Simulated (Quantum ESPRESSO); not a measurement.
# KCuCl2 (invented, CuAu-ordered zincblende type): band edges, effective masses and transport, part 5 of 8

Aim: where do the bands of KCuCl2 (invented, CuAu-ordered zincblende type) have their extrema, how heavy are electrons and holes, and what Seebeck coefficient follows?

Quantum ESPRESSO 7.5; DFT PBEsol, scalar-relativistic, plane waves, GBRV ultrasoft pseudopotentials.

So far, gap on the ground-state mesh (eV): step 2 (a first look on a coarse mesh) 1.15; step 3 (relaxing the structure) 1.33. The relaxed cell has a = 4.175, c = 6.209 Å (conventional setting).

## (6) Bands along a path

Eigenvalues along a path through the zone show the dispersion between the points of the mesh.

A path through the symmetry points, for the eye.

bands.in

```
&control
  verbosity = 'high'
   calculation = 'bands'
   prefix = 'x'
   outdir = './tmp'
   pseudo_dir = './pseudo'
/
&system
  nbnd = 31
   ibrav = 0
   nat = 4
   ntyp = 3
   ecutwfc = 45.0
   ecutrho = 270.0
   occupations = 'fixed'
/
&electrons
  diago_full_acc = .true.
  diago_thr_init = 1.0d-9
   conv_thr = 1.0d-12
   mixing_beta = 0.7
   electron_maxstep = 100
/
ATOMIC_SPECIES
 K      39.0983  K.upf
 Cu     63.5460  Cu.upf
 Cl     35.4500  Cl.upf
CELL_PARAMETERS angstrom
     4.175127744    0.000000000    0.000000000
     0.000000000    4.175127744    0.000000000
     0.000000000    0.000000000    6.209476945
ATOMIC_POSITIONS crystal
 K      0.000000000   0.000000000   0.000000000
 Cu     0.500000000   0.500000000   0.500000000
 Cl     0.000000000   0.500000000   0.331610212
 Cl     0.500000000   0.000000000   0.668389788
K_POINTS crystal
 75
   0.000000000  0.000000000  0.000000000 1
   0.000000000  0.062500000  0.000000000 1
   0.000000000  0.125000000  0.000000000 1
   0.000000000  0.187500000  0.000000000 1
   0.000000000  0.250000000  0.000000000 1
   0.000000000  0.312500000  0.000000000 1
   0.000000000  0.375000000  0.000000000 1
   0.000000000  0.437500000  0.000000000 1
      [... 67 more points cut here ...]
```

The run is started by

```console
OMP_NUM_THREADS=1 mpirun -n 4 pw.x -nk 4 -in bands.in > bands.out
```

What it wrote:

```text
[banner, memory and clock lines left out]
Program PWSCF v.7.5

     Atomic positions and unit cell read from directory:
     ./tmp/x.save/

     Message from routine setup:
     using ibrav=0 with symmetry is DISCOURAGED, use correct ibrav instead

     G-vector sticks info

     bravais-lattice index     =            0
     lattice parameter (alat)  =       7.8898  a.u.
     unit-cell volume          =     730.4511 (a.u.)^3
     number of atoms/cell      =            4
     number of atomic types    =            3
     number of electrons       =        42.00
     number of Kohn-Sham states=           31
     kinetic-energy cutoff     =      45.0000  Ry
     charge density cutoff     =     270.0000  Ry
     Exchange-correlation= SLA  PW   PSX  PSC
                           (   1   4  10   8   0   0   0)

     celldm(1)=   7.889848  celldm(2)=   0.000000  celldm(3)=   0.000000
     celldm(4)=   0.000000  celldm(5)=   0.000000  celldm(6)=   0.000000

     crystal axes: (cart. coord. in units of alat)
               a(1) = (   1.000000   0.000000   0.000000 )
               a(2) = (   0.000000   1.000000   0.000000 )
               a(3) = (   0.000000   0.000000   1.487254 )

     reciprocal axes: (cart. coord. in units 2 pi/alat)
               b(1) = (  1.000000  0.000000  0.000000 )
               b(2) = (  0.000000  1.000000  0.000000 )
               b(3) = (  0.000000  0.000000  0.672380 )

     PseudoPot. # 1 for K  read from file:
     ./pseudo/K.upf
     Pseudo is Ultrasoft + core correction, Zval =  9.0
     Using radial grid of  841 points,  6 beta functions with:
                l(1) =   0
                l(2) =   0
                l(3) =   1
                l(4) =   1
                l(5) =   2
                l(6) =   2
     Q(r) pseudized with  6 coefficients,  rinner =    1.500   1.500   1.500
                                                       1.500   1.500

     PseudoPot. # 2 for Cu read from file:
     ./pseudo/Cu.upf
     Pseudo is Ultrasoft + core correction, Zval = 19.0
     Using radial grid of  867 points,  6 beta functions with:
                l(1) =   0
                l(2) =   0
                l(3) =   1
                l(4) =   1
                l(5) =   2
                l(6) =   2
     Q(r) pseudized with  8 coefficients,  rinner =    1.150   1.150   1.150
                                                       1.150   1.150

     PseudoPot. # 3 for Cl read from file:
     ./pseudo/Cl.upf
     Pseudo is Ultrasoft + core correction, Zval =  7.0
     Using radial grid of  909 points,  6 beta functions with:
                l(1) =   0
                l(2) =   0
                l(3) =   1
                l(4) =   1
                l(5) =   2
                l(6) =   2
     Q(r) pseudized with  8 coefficients,  rinner =    1.300   1.300   1.300
                                                       1.300   1.300

     atomic species   valence    mass     pseudopotential
     K                 9.00    39.09830     K ( 1.00)
     Cu               19.00    63.54600     Cu( 1.00)
     Cl                7.00    35.45000     Cl( 1.00)

      8 Sym. Ops. (no inversion) found

   Cartesian axes

     site n.     atom                  positions (alat units)
         1        K      tau(   1) = (   0.0000000   0.0000000   0.0000000  )
         2        Cu     tau(   2) = (   0.5000000   0.5000000   0.7436272  )
         3        Cl     tau(   3) = (   0.0000000   0.5000000   0.4931887  )
         4        Cl     tau(   4) = (   0.5000000   0.0000000   0.9940656  )

   Crystallographic axes

     site n.     atom                  positions (cryst. coord.)
         1        K      tau(   1) = (  0.0000000  0.0000000  0.0000000  )
         2        Cu     tau(   2) = (  0.5000000  0.5000000  0.5000000  )
         3        Cl     tau(   3) = (  0.0000000  0.5000000  0.3316102  )
         4        Cl     tau(   4) = (  0.5000000  0.0000000  0.6683898  )

     number of k points=    75
                       cart. coord. in units 2pi/alat
        k(    1) = (   0.0000000   0.0000000   0.0000000), wk =   0.0266667
        k(    2) = (   0.0000000   0.0625000   0.0000000), wk =   0.0266667
        k(    3) = (   0.0000000   0.1250000   0.0000000), wk =   0.0266667
        k(    4) = (   0.0000000   0.1875000   0.0000000), wk =   0.0266667
        k(    5) = (   0.0000000   0.2500000   0.0000000), wk =   0.0266667
        k(    6) = (   0.0000000   0.3125000   0.0000000), wk =   0.0266667
        [...]

                       cryst. coord.
        k(    1) = (   0.0000000   0.0000000   0.0000000), wk =   0.0266667
        k(    2) = (   0.0000000   0.0625000   0.0000000), wk =   0.0266667
        k(    3) = (   0.0000000   0.1250000   0.0000000), wk =   0.0266667
        k(    4) = (   0.0000000   0.1875000   0.0000000), wk =   0.0266667
        k(    5) = (   0.0000000   0.2500000   0.0000000), wk =   0.0266667
        k(    6) = (   0.0000000   0.3125000   0.0000000), wk =   0.0266667
        [...]

     Dense  grid:    54741 G-vectors     FFT dimensions: (  45,  45,  64)

     Smooth grid:    29775 G-vectors     FFT dimensions: (  36,  36,  54)

     Dynamical RAM for                 wfc:       1.76 MB

     Dynamical RAM for     wfc (w. buffer):       1.76 MB

     Dynamical RAM for           str. fact:       2.51 MB

     Dynamical RAM for           local pot:       0.00 MB

     Dynamical RAM for          nlocal pot:       4.09 MB

     Dynamical RAM for                qrad:       3.96 MB

     Dynamical RAM for          rho,v,vnew:       5.47 MB

     Dynamical RAM for           G-vectors:       3.36 MB

     Dynamical RAM for          h,s,v(r/c):       0.18 MB

     Dynamical RAM for          <psi|beta>:       0.03 MB

     Dynamical RAM for                 psi:       3.52 MB

     Dynamical RAM for                hpsi:       3.52 MB

     Dynamical RAM for                spsi:       3.52 MB

     Dynamical RAM for      wfcinit/wfcrot:       3.55 MB

     Dynamical RAM for           addusdens:      39.88 MB

     The potential is recalculated from file :
     ./tmp/x.save/charge-density

     negative rho (up, down):  2.892E-02 0.000E+00
     Starting wfcs are   29 randomized atomic wfcs +    2 random wfcs

     Band Structure Calculation
     Davidson diagonalization with overlap

     Computing kpt #:     1  of    19 on this pool

     Computing kpt #:     2  of    19 on this pool

     Computing kpt #:     3  of    19 on this pool

     Computing kpt #:     4  of    19 on this pool

     Computing kpt #:     5  of    19 on this pool

     Computing kpt #:     6  of    19 on this pool

     Computing kpt #:     7  of    19 on this pool

     Computing kpt #:     8  of    19 on this pool

     Computing kpt #:     9  of    19 on this pool

     Computing kpt #:    10  of    19 on this pool

     Computing kpt #:    11  of    19 on this pool

     Computing kpt #:    12  of    19 on this pool

     Computing kpt #:    13  of    19 on this pool

     Computing kpt #:    14  of    19 on this pool

     Computing kpt #:    15  of    19 on this pool

     Computing kpt #:    16  of    19 on this pool

     Computing kpt #:    17  of    19 on this pool

     Computing kpt #:    18  of    19 on this pool

     Computing kpt #:    19  of    19 on this pool

     ethr =  1.00E-09,  avg # of iterations = 74.4

     End of band structure calculation

          k = 0.0000 0.0000 0.0000 (  3725 PWs)   bands (ev):

  -106.0167 -63.6669 -63.5842 -63.5842 -25.6534 -11.3377 -11.0408  -9.2340
    -9.2340  -8.9591  -0.2628  -0.1358  -0.1358   0.5052   1.1394   1.1394
     3.2580   3.4501   4.1949   4.1949   4.2859   5.6541   7.5904   9.3590
     9.6087  11.5281  11.9811  11.9811  12.2995  12.7354  12.7354

          k = 0.0000 0.0625 0.0000 (  3723 PWs)   bands (ev):

  -106.0167 -63.6669 -63.5842 -63.5842 -25.6531 -11.3323 -11.0407  -9.2364
    -9.2335  -8.9617  -0.3159  -0.1327  -0.1067   0.5055   1.1229   1.1364
     3.2683   3.4454   4.1170   4.1896   4.3140   5.7374   7.6480   9.4123
     9.6075  11.4970  11.9275  11.9746  12.2388  12.7383  12.7486

          k = 0.0000 0.1250 0.0000 (  3723 PWs)   bands (ev):

  -106.0167 -63.6669 -63.5842 -63.5842 -25.6522 -11.3167 -11.0408  -9.2423
    -9.2322  -8.9701  -0.4348  -0.1238  -0.0542   0.5030   1.0821   1.1278
     3.2985   3.4305   3.9809   4.1737   4.3265   5.9584   7.8077   9.5445
     9.6149  11.4457  11.7860  11.9644  12.1133  12.7122  12.7142

          k = 0.0000 0.1875 0.0000 (  3727 PWs)   bands (ev):

  -106.0167 -63.6669 -63.5843 -63.5842 -25.6509 -11.2925 -11.0418  -9.2487
    -9.2303  -8.9848  -0.5887  -0.1103   0.0038   0.4906   1.0388   1.1147
     3.3464   3.4039   3.8385   4.1472   4.3155   6.2652   8.0332   9.5367
     9.8040  11.4464  11.6078  11.9668  11.9721  12.5664  12.6085

     [... levels at further points cut ...]
          k = 0.5000 0.5000 0.3362 (  3680 PWs)   bands (ev):

  -106.0167 -63.6669 -63.5843 -63.5843 -25.6376 -11.0492 -11.0492  -9.2148
    -9.2148  -9.2016  -1.4677  -0.1940   0.0467   0.6932   0.6932   1.2365
     3.2054   3.2054   3.2069   3.7232   3.8559   8.8006   8.8837   8.8837
    10.6001  12.1502  12.1502  12.2710  12.3054  13.4028  13.8641

     XML data file, pseudopotentials, collected wavefunctions
```

It took 52 s on 4 MPI ranks of Arm Neoverse V2, shared host; peak memory 0.1 GiB; 3.5 min of CPU time.

The electronic bands at the labelled points (eV, zero at the Fermi or highest occupied level of the dense run; v1 is the highest filled band, c1 the lowest empty one):

| point | v4 | v3 | v2 | v1 | c1 | c2 | c3 | c4 |
| --- | --- | --- | --- | --- | --- | --- | --- | --- |
| Γ | -0.89 | -0.14 | -0.14 | -0.05 | 1.31 | 3.25 | 5.02 | 5.27 |
| halfway | -0.93 | -0.63 | -0.23 | -0.04 | 2.28 | 3.93 | 5.12 | 5.70 |
| X | -0.90 | -0.70 | -0.39 | -0.10 | 3.51 | 4.32 | 4.49 | 6.24 |
| halfway | -1.04 | -0.84 | -0.61 | -0.28 | 4.07 | 4.33 | 4.86 | 5.57 |
| M | -1.13 | -1.13 | -0.54 | -0.51 | 3.98 | 4.36 | 4.36 | 6.63 |
| halfway | -0.90 | -0.77 | -0.54 | -0.15 | 3.08 | 4.63 | 5.08 | 6.04 |
| Γ | -0.89 | -0.14 | -0.14 | -0.05 | 1.31 | 3.25 | 5.02 | 5.27 |
| halfway | -0.90 | -0.13 | -0.13 | -0.12 | 1.80 | 3.38 | 4.82 | 5.30 |
| Z | -0.92 | -0.16 | -0.12 | -0.12 | 2.71 | 2.95 | 4.72 | 5.57 |
| halfway | -0.93 | -0.63 | -0.21 | -0.03 | 2.87 | 3.77 | 5.16 | 5.75 |
| R | -0.90 | -0.69 | -0.37 | -0.08 | 2.96 | 4.93 | 5.22 | 5.84 |
| halfway | -1.04 | -0.85 | -0.57 | -0.33 | 4.02 | 4.87 | 5.07 | 5.66 |
| A | -1.13 | -1.13 | -0.62 | -0.48 | 4.46 | 4.54 | 4.54 | 6.26 |
| halfway | -0.90 | -0.77 | -0.51 | -0.16 | 3.67 | 4.21 | 5.39 | 5.67 |
| Z | -0.92 | -0.16 | -0.12 | -0.12 | 2.71 | 2.95 | 4.72 | 5.57 |
| jump to X | -0.90 | -0.70 | -0.39 | -0.10 | 3.51 | 4.32 | 4.49 | 6.24 |
| halfway | -0.90 | -0.70 | -0.38 | -0.09 | 3.18 | 4.58 | 4.89 | 6.03 |
| R | -0.90 | -0.69 | -0.37 | -0.08 | 2.96 | 4.93 | 5.22 | 5.84 |
| jump to M | -1.13 | -1.13 | -0.54 | -0.51 | 3.98 | 4.36 | 4.36 | 6.63 |
| halfway | -1.13 | -1.13 | -0.56 | -0.51 | 4.21 | 4.45 | 4.45 | 6.46 |
| A | -1.13 | -1.13 | -0.62 | -0.48 | 4.46 | 4.54 | 4.54 | 6.26 |

On this path the gap is indirect, 1.31 eV, with the valence top between M and Γ and the conduction bottom at Γ. The least direct gap is 1.37 eV.

[end of part 5 of 8]

[Launcher and loader lines and one remark on files are left out of these logs.]

[Logs are printed without paths, hosts, clocks, repeated set-up lines and the standing remarks that a program may print on its own settings, such as how far it seeks lower states.]

[Hosts, paths, dates, database ids (printed as entryN), source tags and the programs' standing remarks are cut or masked in the printed files.]
